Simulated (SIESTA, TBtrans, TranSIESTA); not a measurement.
# 3 layers of Ir in Fe(110), on the host's in-plane sites: electron transport, part 3 of 4

Aim: the magnetoresistance of 3 layers of Ir in Fe(110), on the host's in-plane sites. The current runs along the third cell vector; the first and last atoms are layers of the leads.

SIESTA 5.4.2, TranSIESTA 5.4.2 and TBtrans 5.4.2; LDA, numerical atomic orbitals (SZP), PseudoDojo norm-conserving files converted to PSML; Green functions with half-infinite leads (the session's first sound run).

So far. Step 2 (One principal layer of the lead): SIESTA lists orbital radii in bohr. The longest on the lead's atoms, 6.52 bohr, is 3.45 Å, so two such orbitals overlap up to 6.90 Å; the nearest atoms of layers two apart are 10.11 Å apart. The projectors of the pseudopotentials let the Hamiltonian reach a little farther than the overlap. Step 3 (The junction at zero bias, case parallel): The open region is not held to a fixed charge; it ends 4.3e-5 electron over neutrality, which is small.

**4. T(E) at 0 V, case parallel**

This step: LDA, numerical atomic orbitals (SZP), PseudoDojo norm-conserving files converted to PSML; open system by non-equilibrium Green functions (TBtrans 5.4.2).

With the Hamiltonian fixed, the transmission follows on an energy grid along the real axis; no further self-consistency is needed.

TBT.fdf

```
TS.Voltage 0 eV
%block TBT.k
  18 0 0 0.0
  0 20 0 0.0
  0 0 1 0.0
%endblock TBT.k
%block TBT.Contour.line
  from -1.02 eV to 1.02 eV
  delta 0.04 eV
  method mid-rule
%endblock TBT.Contour.line
TBT.T.Bulk true
TBT.DOS.Gf true
TBT.T.Eig 0
TBT.Elecs.Eta 0.0001 eV
%include DEV.fdf
```

The run is started by

```bash
$ OMP_NUM_THREADS=1 mpirun -n 4 tbtrans TBT.fdf > parallel.tbt0.out
```

The program printed:

```text
[set-up: chosen lines alone; mixer, timer, moment and ruler lines and repeats of a warning are left out throughout]
                           *  WELCOME TO TBtrans  *
reinit: Reading from file TBT.fdf
reinit: System Label: DEV
tbt: Number of transport k-points = 182
tbt: Electronic temperature (reference)             =  300.0000 K
tbt: No applied bias
tbt:           >> Electrodes <<
tbt: >> Left
tbt:   Chemical shift                               =    0.000000 eV
tbt:   Electronic temperature                       =  300.000000 K
tbt:   Electrode self-energy imaginary Eta          =  0.1000E-03 eV
tbt: >> Right
tbt:   Chemical shift                               =    0.000000 eV
tbt:   Electronic temperature                       =  300.000000 K
tbt:   Electrode self-energy imaginary Eta          =  0.1000E-03 eV
ts:              >> TBtrans contour <<
 Left principal cell is perfect!
 Right principal cell is perfect!
Region (8): [A]-device
  [ 5 -- 12 ]
  [ 1 -- 4 ]
  [ 5 -- 7 ]
  [ 13 -- 16 ]
  [ 10 -- 12 ]
Region (4): [TRI] device region
tbt: [memory] sum of electrode and sparse: 4.634 MB
tbt: Estimated file size of DEV.TBT_UP.nc: 7.482 MB
[...]
Currents (ensure entire Fermi function window):
Left -> Right, V [V] / I [A]:  0.00000     V /  0.00000     A
Left -> Right, V [V] / P [W]:  0.00000     V /  0.00000     W
[...]
tbt: Estimated file size of DEV.TBT_DN.nc: 7.482 MB
[...]
Currents (ensure entire Fermi function window):
Left -> Right, V [V] / I [A]:  0.00000     V /  0.00000     A
Left -> Right, V [V] / P [W]:  0.00000     V /  0.00000     W
```

Wall time 78 s (4 MPI ranks of Arm Neoverse V1, shared host); peak memory 0.25 GiB.

Numbers from this step:

```yaml
transmission_of_spin_up: 0.6274
transmission_of_spin_down: 0.2095
open_channels_spin_up: 1.343
open_channels_spin_down: 0.4219
conductance: 0.4192 G₀
conductance_per_area: 5.74e14 S/m²
thermopower: 4.203 μV/K
```

Each spin. Table of transmission by energy, zero at the Fermi level:

| energy (eV) | up | down |
| --- | --- | --- |
| -1.000 | 0.625 | 0.441 |
| -0.920 | 0.635 | 0.437 |
| -0.880 | 0.705 | 0.423 |
| -0.800 | 0.858 | 0.407 |
| -0.760 | 0.896 | 0.387 |
| -0.720 | 0.868 | 0.397 |
| -0.640 | 0.855 | 0.385 |
| -0.600 | 0.868 | 0.360 |
| -0.520 | 0.832 | 0.300 |
| -0.440 | 0.828 | 0.266 |
| -0.360 | 0.809 | 0.250 |
| -0.320 | 0.822 | 0.222 |
| -0.240 | 0.783 | 0.201 |
| -0.160 | 0.719 | 0.188 |
| -0.120 | 0.700 | 0.195 |
| -0.040 | 0.654 | 0.202 |
| 0.000 | 0.627 | 0.209 |
| 0.040 | 0.605 | 0.219 |
| 0.120 | 0.554 | 0.231 |
| 0.160 | 0.534 | 0.223 |
| 0.240 | 0.507 | 0.250 |
| 0.320 | 0.455 | 0.269 |
| 0.360 | 0.457 | 0.275 |
| 0.440 | 0.448 | 0.273 |
| 0.520 | 0.484 | 0.269 |
| 0.600 | 0.501 | 0.276 |
| 0.640 | 0.484 | 0.300 |
| 0.720 | 0.498 | 0.346 |
| 0.800 | 0.488 | 0.388 |
| 0.880 | 0.495 | 0.400 |
| 0.920 | 0.494 | 0.406 |
| 1.000 | 0.497 | 0.416 |

At the mean Fermi level; k in fractions of b1, b2. Transmission by k, spin up, the first 40 of 182 rows:

| k1 | k2 | weight | t |
| --- | --- | --- | --- |
| -0.4444 | -6.88e-18 | 0.005556 | 4.42e-9 |
| -0.3889 | 3.79e-17 | 0.005556 | 2.62e-5 |
| -0.3333 | 1.20e-17 | 0.005556 | 0.4282 |
| -0.2778 | 3.82e-17 | 0.005556 | 0.506 |
| -0.2222 | -3.44e-18 | 0.005556 | 0.9971 |
| -0.1667 | 6.01e-18 | 0.005556 | 0.8021 |
| -0.1111 | -1.72e-18 | 0.005556 | 0.7834 |
| -0.05556 | -8.60e-19 | 0.005556 | 0.7954 |
| 0 | 0 | 0.002778 | 0.8007 |
| 0.5 | -1.71e-17 | 0.002778 | 1.17e-7 |
| -0.4444 | 0.05 | 0.005556 | 0.3818 |
| -0.3889 | 0.05 | 0.005556 | 1.152 |
| -0.3333 | 0.05 | 0.005556 | 0.9887 |
| -0.2778 | 0.05 | 0.005556 | 0.9462 |
| -0.2222 | 0.05 | 0.005556 | 0.9995 |
| -0.1667 | 0.05 | 0.005556 | 0.9136 |
| -0.1111 | 0.05 | 0.005556 | 0.9384 |
| -0.05556 | 0.05 | 0.005556 | 0.9625 |
| 0 | 0.05 | 0.005556 | 0.9224 |
| 0.05556 | 0.05 | 0.005556 | 0.7838 |
| 0.1111 | 0.05 | 0.005556 | 0.6987 |
| 0.1667 | 0.05 | 0.005556 | 0.756 |
| 0.2222 | 0.05 | 0.005556 | 0.003838 |
| 0.2778 | 0.05 | 0.005556 | 0.9647 |
| 0.3333 | 0.05 | 0.005556 | 0.2923 |
| 0.3889 | 0.05 | 0.005556 | 0.07647 |
| 0.4444 | 0.05 | 0.005556 | 3.52e-7 |
| 0.5 | 0.05 | 0.005556 | 1.657 |
| -0.4444 | 0.1 | 0.005556 | 0.9804 |
| -0.3889 | 0.1 | 0.005556 | 1.038 |
| -0.3333 | 0.1 | 0.005556 | 1.422 |
| -0.2778 | 0.1 | 0.005556 | 0.9991 |
| -0.2222 | 0.1 | 0.005556 | 0.9688 |
| -0.1667 | 0.1 | 0.005556 | 0.8073 |
| -0.1111 | 0.1 | 0.005556 | 0.956 |
| -0.05556 | 0.1 | 0.005556 | 1.823 |
| 0 | 0.1 | 0.005556 | 0.94 |
| 0.05556 | 0.1 | 0.005556 | 0.9423 |
| 0.1111 | 0.1 | 0.005556 | 0.7542 |
| 0.1667 | 0.1 | 0.005556 | 0.7115 |

Mulliken DOS an atom, spin up over height of the atomic layer and energy from the Fermi level.

Ten even steps from '0' (0.1 states/eV) to '9' (3.5 states/eV), each cell a mean:
```
00000000
23494320
11262110
00000000
00010000
00111000
00121000
00111000
00111000
10111011
10111011
11121111
11363111
11212112
11111112
11111111
21111122
21111122
31121134
52121257
62111266
74111476
```
Columns: height of the atomic layer (Å) from 9.01 to 24.7 (not evenly spaced); rows upwards: energy from the Fermi level (eV) from -1 to 1.

At the mean Fermi level; k in fractions of b1, b2. Transmission by k, spin down, the first 40 of 182 rows:

| k1 | k2 | weight | t |
| --- | --- | --- | --- |
| -0.4444 | -6.88e-18 | 0.005556 | 1.56e-6 |
| -0.3889 | 3.79e-17 | 0.005556 | 3.23e-11 |
| -0.3333 | 1.20e-17 | 0.005556 | 7.62e-9 |
| -0.2778 | 3.82e-17 | 0.005556 | 1.20e-11 |
| -0.2222 | -3.44e-18 | 0.005556 | 4.97e-10 |
| -0.1667 | 6.01e-18 | 0.005556 | 0.9917 |
| -0.1111 | -1.72e-18 | 0.005556 | 0.8403 |
| -0.05556 | -8.60e-19 | 0.005556 | 0.5716 |
| 0 | 0 | 0.002778 | 0.5207 |
| 0.5 | -1.71e-17 | 0.002778 | 1.14 |
| -0.4444 | 0.05 | 0.005556 | 6.18e-10 |
| -0.3889 | 0.05 | 0.005556 | 3.67e-10 |
| -0.3333 | 0.05 | 0.005556 | 1.25e-10 |
| -0.2778 | 0.05 | 0.005556 | 9.13e-10 |
| -0.2222 | 0.05 | 0.005556 | 3.55e-11 |
| -0.1667 | 0.05 | 0.005556 | 2.98e-8 |
| -0.1111 | 0.05 | 0.005556 | 0.9964 |
| -0.05556 | 0.05 | 0.005556 | 0.6969 |
| 0 | 0.05 | 0.005556 | 0.5711 |
| 0.05556 | 0.05 | 0.005556 | 0.5638 |
| 0.1111 | 0.05 | 0.005556 | 0.7552 |
| 0.1667 | 0.05 | 0.005556 | 0.9739 |
| 0.2222 | 0.05 | 0.005556 | 0.1607 |
| 0.2778 | 0.05 | 0.005556 | 8.04e-9 |
| 0.3333 | 0.05 | 0.005556 | 2.02e-10 |
| 0.3889 | 0.05 | 0.005556 | 1.43e-8 |
| 0.4444 | 0.05 | 0.005556 | 4.17e-10 |
| 0.5 | 0.05 | 0.005556 | 1.09e-7 |
| -0.4444 | 0.1 | 0.005556 | 4.72e-11 |
| -0.3889 | 0.1 | 0.005556 | 4.69e-11 |
| -0.3333 | 0.1 | 0.005556 | 4.45e-12 |
| -0.2778 | 0.1 | 0.005556 | 5.79e-12 |
| -0.2222 | 0.1 | 0.005556 | 3.52e-11 |
| -0.1667 | 0.1 | 0.005556 | 4.29e-9 |
| -0.1111 | 0.1 | 0.005556 | 1.57e-9 |
| -0.05556 | 0.1 | 0.005556 | 0.7598 |
| 0 | 0.1 | 0.005556 | 0.7746 |
| 0.05556 | 0.1 | 0.005556 | 0.6773 |
| 0.1111 | 0.1 | 0.005556 | 0.8107 |
| 0.1667 | 0.1 | 0.005556 | 0.9687 |

Mulliken DOS an atom, spin down over height of the atomic layer and energy from the Fermi level.

Ten even steps from '0' (0.1 states/eV) to '9' (30.1 states/eV), each cell a mean:
```
00000000
00000000
00000000
00000000
00000000
00000000
00000000
00797000
00000000
00000000
00000000
00000000
00000000
00000000
00000000
00000000
00000000
00000000
00000000
00000000
00000000
00000000
```
Columns: height of the atomic layer (Å) from 9.01 to 24.7 (not evenly spaced); rows upwards: energy from the Fermi level (eV) from -1 to 1.

Each spin. The open channels of the lead by energy, zero at the Fermi level:

| energy (eV) | up | down |
| --- | --- | --- |
| -1.000 | 1.76 | 1.82 |
| -0.960 | 1.74 | 1.78 |
| -0.880 | 1.76 | 1.67 |
| -0.840 | 1.83 | 1.58 |
| -0.800 | 1.86 | 1.48 |
| -0.720 | 1.73 | 1.34 |
| -0.680 | 1.67 | 1.32 |
| -0.640 | 1.59 | 1.28 |
| -0.560 | 1.61 | 0.921 |
| -0.520 | 1.57 | 0.777 |
| -0.440 | 1.52 | 0.622 |
| -0.400 | 1.54 | 0.588 |
| -0.360 | 1.48 | 0.588 |
| -0.280 | 1.46 | 0.483 |
| -0.240 | 1.47 | 0.494 |
| -0.200 | 1.44 | 0.483 |
| -0.120 | 1.39 | 0.522 |
| -0.080 | 1.38 | 0.494 |
| -0.040 | 1.35 | 0.455 |
| 0.000 | 1.34 | 0.422 |
| 0.040 | 1.40 | 0.427 |
| 0.080 | 1.30 | 0.433 |
| 0.120 | 1.25 | 0.472 |
| 0.200 | 1.07 | 0.516 |
| 0.240 | 1.000 | 0.533 |
| 0.280 | 0.913 | 0.571 |
| 0.360 | 0.780 | 0.666 |
| 0.400 | 0.763 | 0.694 |
| 0.440 | 0.713 | 0.727 |
| 0.520 | 0.725 | 0.736 |
| 0.560 | 0.741 | 0.818 |
| 0.640 | 0.752 | 1.04 |
| 0.680 | 0.752 | 1.16 |
| 0.720 | 0.752 | 1.23 |
| 0.800 | 0.763 | 1.41 |
| 0.840 | 0.764 | 1.47 |
| 0.880 | 0.791 | 1.53 |
| 0.960 | 0.786 | 1.64 |
| 1.000 | 0.786 | 1.73 |

The conductance is 0.419 G0. By hand: With G0 = 2e²/h = 77.48 µS, G = 0.419 × 77.48 µS = 32.5 µS, a resistance of 30.8 kΩ a cell. Mott's formula S = −(π²k²T/3e) d ln T/dE has the factor 7.33 µV/K × eV at 300 K; T(−0.05 eV) = 0.8626 and T(+0.05 eV) = 0.8161 give a slope of -0.554 per eV and S ≈ 4.06 µV/K, against 4.20 from the full integral. Per area that is a resistance of 0.00174 Ω µm².

**5. The second electrode, moments turned, case antiparallel**

This step: LDA, numerical atomic orbitals (SZP), PseudoDojo norm-conserving files converted to PSML; periodic bulk run (SIESTA 5.4.2).

System of this step: principal layer of the right lead, moments turned. The cell holds 4 atoms: 4 Fe. Its edges and angles: a = 2.830 Å, b = 2.451 Å, c = 8.004 Å, α = 90.0°, β = 90.0°, γ = 54.7°. The structure's axis is c.

With opposed moments the two leads differ, so the upper one needs an electrode run of its own, started with the moments turned.

ELECR.fdf

```
SystemLabel ELECR
NumberOfAtoms 4
NumberOfSpecies 2
%block ChemicalSpeciesLabel
  1 26 Fe
  2 77 Ir
%endblock ChemicalSpeciesLabel
LatticeConstant 1.0 Ang
%block LatticeVectors
  2.830000 0.000000 0.000000
  1.415000 2.001112 0.000000
  0.000000 0.000000 8.004449
%endblock LatticeVectors
AtomicCoordinatesFormat Ang
%block AtomicCoordinatesAndAtomicSpecies
  0.000000 0.000000 1.000556 1
  1.415000 0.000000 3.001668 1
  0.000000 0.000000 5.002780 1
  1.415000 0.000000 7.003893 1
%endblock AtomicCoordinatesAndAtomicSpecies
%block DM.InitSpin
  1 -2.50
  2 -2.50
  3 -2.50
  4 -2.50
%endblock DM.InitSpin
XC.Functional LDA
XC.Authors PW92
PAO.BasisSize SZP
PAO.EnergyShift 0.01 Ry
PAO.SplitNorm 0.15
Mesh.Cutoff 300 Ry
ElectronicTemperature 300 K
Spin polarized
MaxSCFIterations 200
SCF.MustConverge true
SCF.DM.Tolerance 0.0001
SCF.H.Tolerance 0.001 eV
SCF.Mixer.Method Pulay
SCF.Mixer.Weight 0.05
SCF.Mixer.History 10
WriteMullikenPop 1
%block kgrid.MonkhorstPack
  10 0 0 0.0
  0 10 0 0.0
  0 0 12 0.0
%endblock kgrid.MonkhorstPack
Diag.ParallelOverK true
TS.HS.Save true
TS.DE.Save true
```

The run is started by

```bash
$ OMP_NUM_THREADS=1 mpirun -n 4 siesta ELECR.fdf > antiparallel.lead2.out
```

The program printed:

```text
[set-up: chosen lines alone; mixer, timer, moment and ruler lines and repeats of a warning are left out throughout]
                           *  WELCOME TO SIESTA  *
reinit: Reading from file ELECR.fdf
reinit: System Label: ELECR
Semicore shell(s) with  8 electrons included in the valence for Fe
Semicore shell(s) with  8 electrons included in the valence for Ir
# WARNING: This information might be incomplete!
siesta: System type = bulk
initatomlists: Number of atoms, orbitals, and projectors:      4    52    72
redata: Spin configuration                          = collinear
redata: Mesh Cutoff                                 =   300.0000 Ry
redata: Max. number of SCF Iter                     =      200
Total number of electrons:    64.000000
siesta: k-grid: Number of k-points = 660
Attempting to read DM from file... Failed...
InitMesh: MESH = 30 x 24 x 90 = 64800
InitMesh: Mesh cutoff (required, used) =   300.000   349.401 Ry
[...]
iscf     Eharris(eV)        E_KS(eV)     FreeEng(eV)     dDmax    Ef(eV) dHmax(eV)
   scf:    1   -13602.370819   -13622.432153   -13622.439066  0.892433 -2.383685  6.958051
   scf:    2   -13623.782943   -13623.117480   -13623.124574  0.015269 -2.608091  6.246500
   scf:    3   -13626.950431   -13625.942085   -13625.950832  0.115245 -4.561174  0.359064
   scf:    4   -13625.918030   -13625.946538   -13625.954874  0.012889 -4.316531  0.568078
   scf:    5   -13625.987319   -13625.966958   -13625.974549  0.009209 -4.335573  0.207627
   scf:    6   -13625.971439   -13625.969354   -13625.976985  0.001305 -4.358724  0.138844
   scf:    7   -13625.971823   -13625.970895   -13625.978615  0.001887 -4.391808  0.036403
   scf:    8   -13625.971428   -13625.971169   -13625.978819  0.001206 -4.395410  0.009572
   scf:    9   -13625.971197   -13625.971183   -13625.978824  0.000107 -4.395407  0.007837
   scf:   10   -13625.971241   -13625.971214   -13625.978835  0.000606 -4.397383  0.007258
mix: Pulay -- inversion failed, > SVD [rank/size] 6 / 9
   scf:   11   -13625.971203   -13625.971209   -13625.978835  0.000088 -4.397518  0.006230
   scf:   12   -13625.971232   -13625.971222   -13625.978839  0.000215 -4.394698  0.001313
   scf:   13   -13625.971220   -13625.971221   -13625.978839  0.000025 -4.395074  0.000267
SCF Convergence by DM+H criterion
max |DM_out - DM_in|         :     0.0000249714
max |H_out - H_in|      (eV) :     0.0002669963
SCF cycle converged after 13 iterations
[...]
siesta: E_KS(eV) =           -13625.9712
[...]
Max    0.009945    constrained
[...]
siesta: Final energy (eV):
siesta:  Band Struct. =   -2301.355083
siesta:       Kinetic =    6301.838191
siesta:       Hartree =    3356.983378
siesta:         Edftu =       0.000000
siesta:       Eso     =       0.000000
siesta:    Ext. field =       0.000000
siesta:         Exch. =   -1769.627066
siesta:         Corr. =    -147.821481
siesta:     Bulk bias =       0.000000
siesta:   Exch.-corr. =   -1917.448547
siesta:  Ion-electron =  -13380.255540
siesta:       Ion-ion =   -7987.088703
siesta:       Ekinion =       0.000000
siesta: D3 dispersion =       0.000000
siesta:         Total =  -13625.971221
siesta:         Fermi =      -4.395074
[...]
WARNING: BASIS_ENTHALPY and BASIS_HARRIS_ENTHALPY files are deprecated. They will be removed in future releases.
[...]
Mulliken Atomic Populations:
Atom #   charge [q] valence [e]      Sz [e]  Species
     1    -0.000000   16.000000   -2.122072  Fe
     2    -0.000000   16.000000   -2.122072  Fe
     3     0.000000   16.000000   -2.122073  Fe
     4     0.000000   16.000000   -2.122073  Fe
-------------------------------------------
 Total     0.000000               -8.488290
[...]
Job completed
Job completed
```

Run time: 20 s. Hardware: 4 MPI ranks; peak memory 0.71 GiB.

Numbers from this step:

| Property | Result |
| --- | --- |
| orbitals | 52 |

Mulliken moment by atom:

| atom | Mulliken moment (μB) |
| --- | --- |
| Fe1 | -2.12 |
| Fe2 | -2.12 |
| Fe3 | -2.12 |
| Fe4 | -2.12 |

(Continued in part 4 of 4.)

[Logs are printed without paths, hosts, clocks, repeated set-up lines and the standing remarks that a program may print on its own settings, such as how far it seeks lower states.]

[Hosts, paths, dates, database ids (printed as entryN), source tags and the programs' standing remarks are cut or masked in the printed files.]

[The hand estimate by Mott's formula is printed only where it lies within 25 % of the full integral.]
